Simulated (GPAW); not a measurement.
# W2CO2 MXene monolayer: dipole along the normal against field, fitted and tested on a withheld row

System: W2CO2 MXene monolayer, 2 O, 2 W and 1 C in the cell. Cell as run: a = 3.095, b = 3.095, c = 18.502 Å, angles 90.0, 90.0, 120.0°, 5 atoms. From the study “W2CO2 MXene monolayer in an electric field”.

Method: GPAW, PAW setups; layer in a repeated cell with vacuum, relaxation of atoms and in-plane cell; induced dipole against applied field (GPAW 26.7.0). Settings shared by all rows: cutoff 500 eV. The layer's cell and atoms come from the relaxation; spin-orbit coupling and temperature are left out.

Results; the value marked ? is withheld:

```csv
field (V/Å),dipole along the normal (e·Å)
-0.2,-0.0502
-0.1,-0.0251
-0.05,?
0,0.0004
0.05,0.0125
0.1,0.0251
0.2,0.0502
0.3,0.0753
```

What dipole along the normal should the row at field = -0.05 V/Å hold? Fit a suitable law to the other rows.

**Law.** In a weak field the induced dipole is proportional to the field, so the points should lie on a straight line whose intercept is the permanent dipole. In symbols, p = c0 + c1 F, with dipole along the normal in e·Å.

**Fit.** Least squares on 7 rows: the means are 0.05 for F and 0.0126 for the value; the sums about the means are Sxx = 0.175 and Sxy = 0.043905. So c1 = Sxy/Sxx = 0.250886 and c0 = 0.0126 − c1 × 0.05 = 5.5714e-5.

```csv
field (V/Å),computed,fit,computed − fit
-0.2,-0.0502,-0.05012,-0.00008
-0.1,-0.0251,-0.02503,-0.00007
0,0.0004,0.00006,0.00034
0.05,0.0125,0.01260,-0.00010
0.1,0.0251,0.02514,-0.00004
0.2,0.0502,0.05023,-0.00003
0.3,0.0753,0.07532,-0.00002
```

The slope, 0.251 e Å²/V, is the response of the cell; times 14.40 eV Å it is a polarisability volume α of 3.61 Å³. Over the cell's area of 8.296 Å², 4πα/A = 5.47 Å, which in a slab model is d (1 − 1/ε).

**Prediction.** At field = -0.05 V/Å the law predicts -0.01249 e·Å. The computed value is -0.0125 e·Å, within one unit of its last digit of the prediction. The row lies between fitted rows, so this is an interpolation. The miss is of the size of the rounding of the printed values.

Measured cost of this study's runs, whether or not they are used above (GPAW, whole script, PBE, W2CO2, 5 atoms, k-mesh 12×12, cutoff 500 eV): 8 runs, 54 s to 3.6 min each, on 1 thread of Arm Neoverse V1, shared host.

[Logs are printed without paths, hosts, clocks, repeated set-up lines and the standing remarks that a program may print on its own settings, such as how far it seeks lower states.]

[Hosts, paths, dates, database ids (printed as entryN), source tags and the programs' standing remarks are cut or masked in the printed files.]
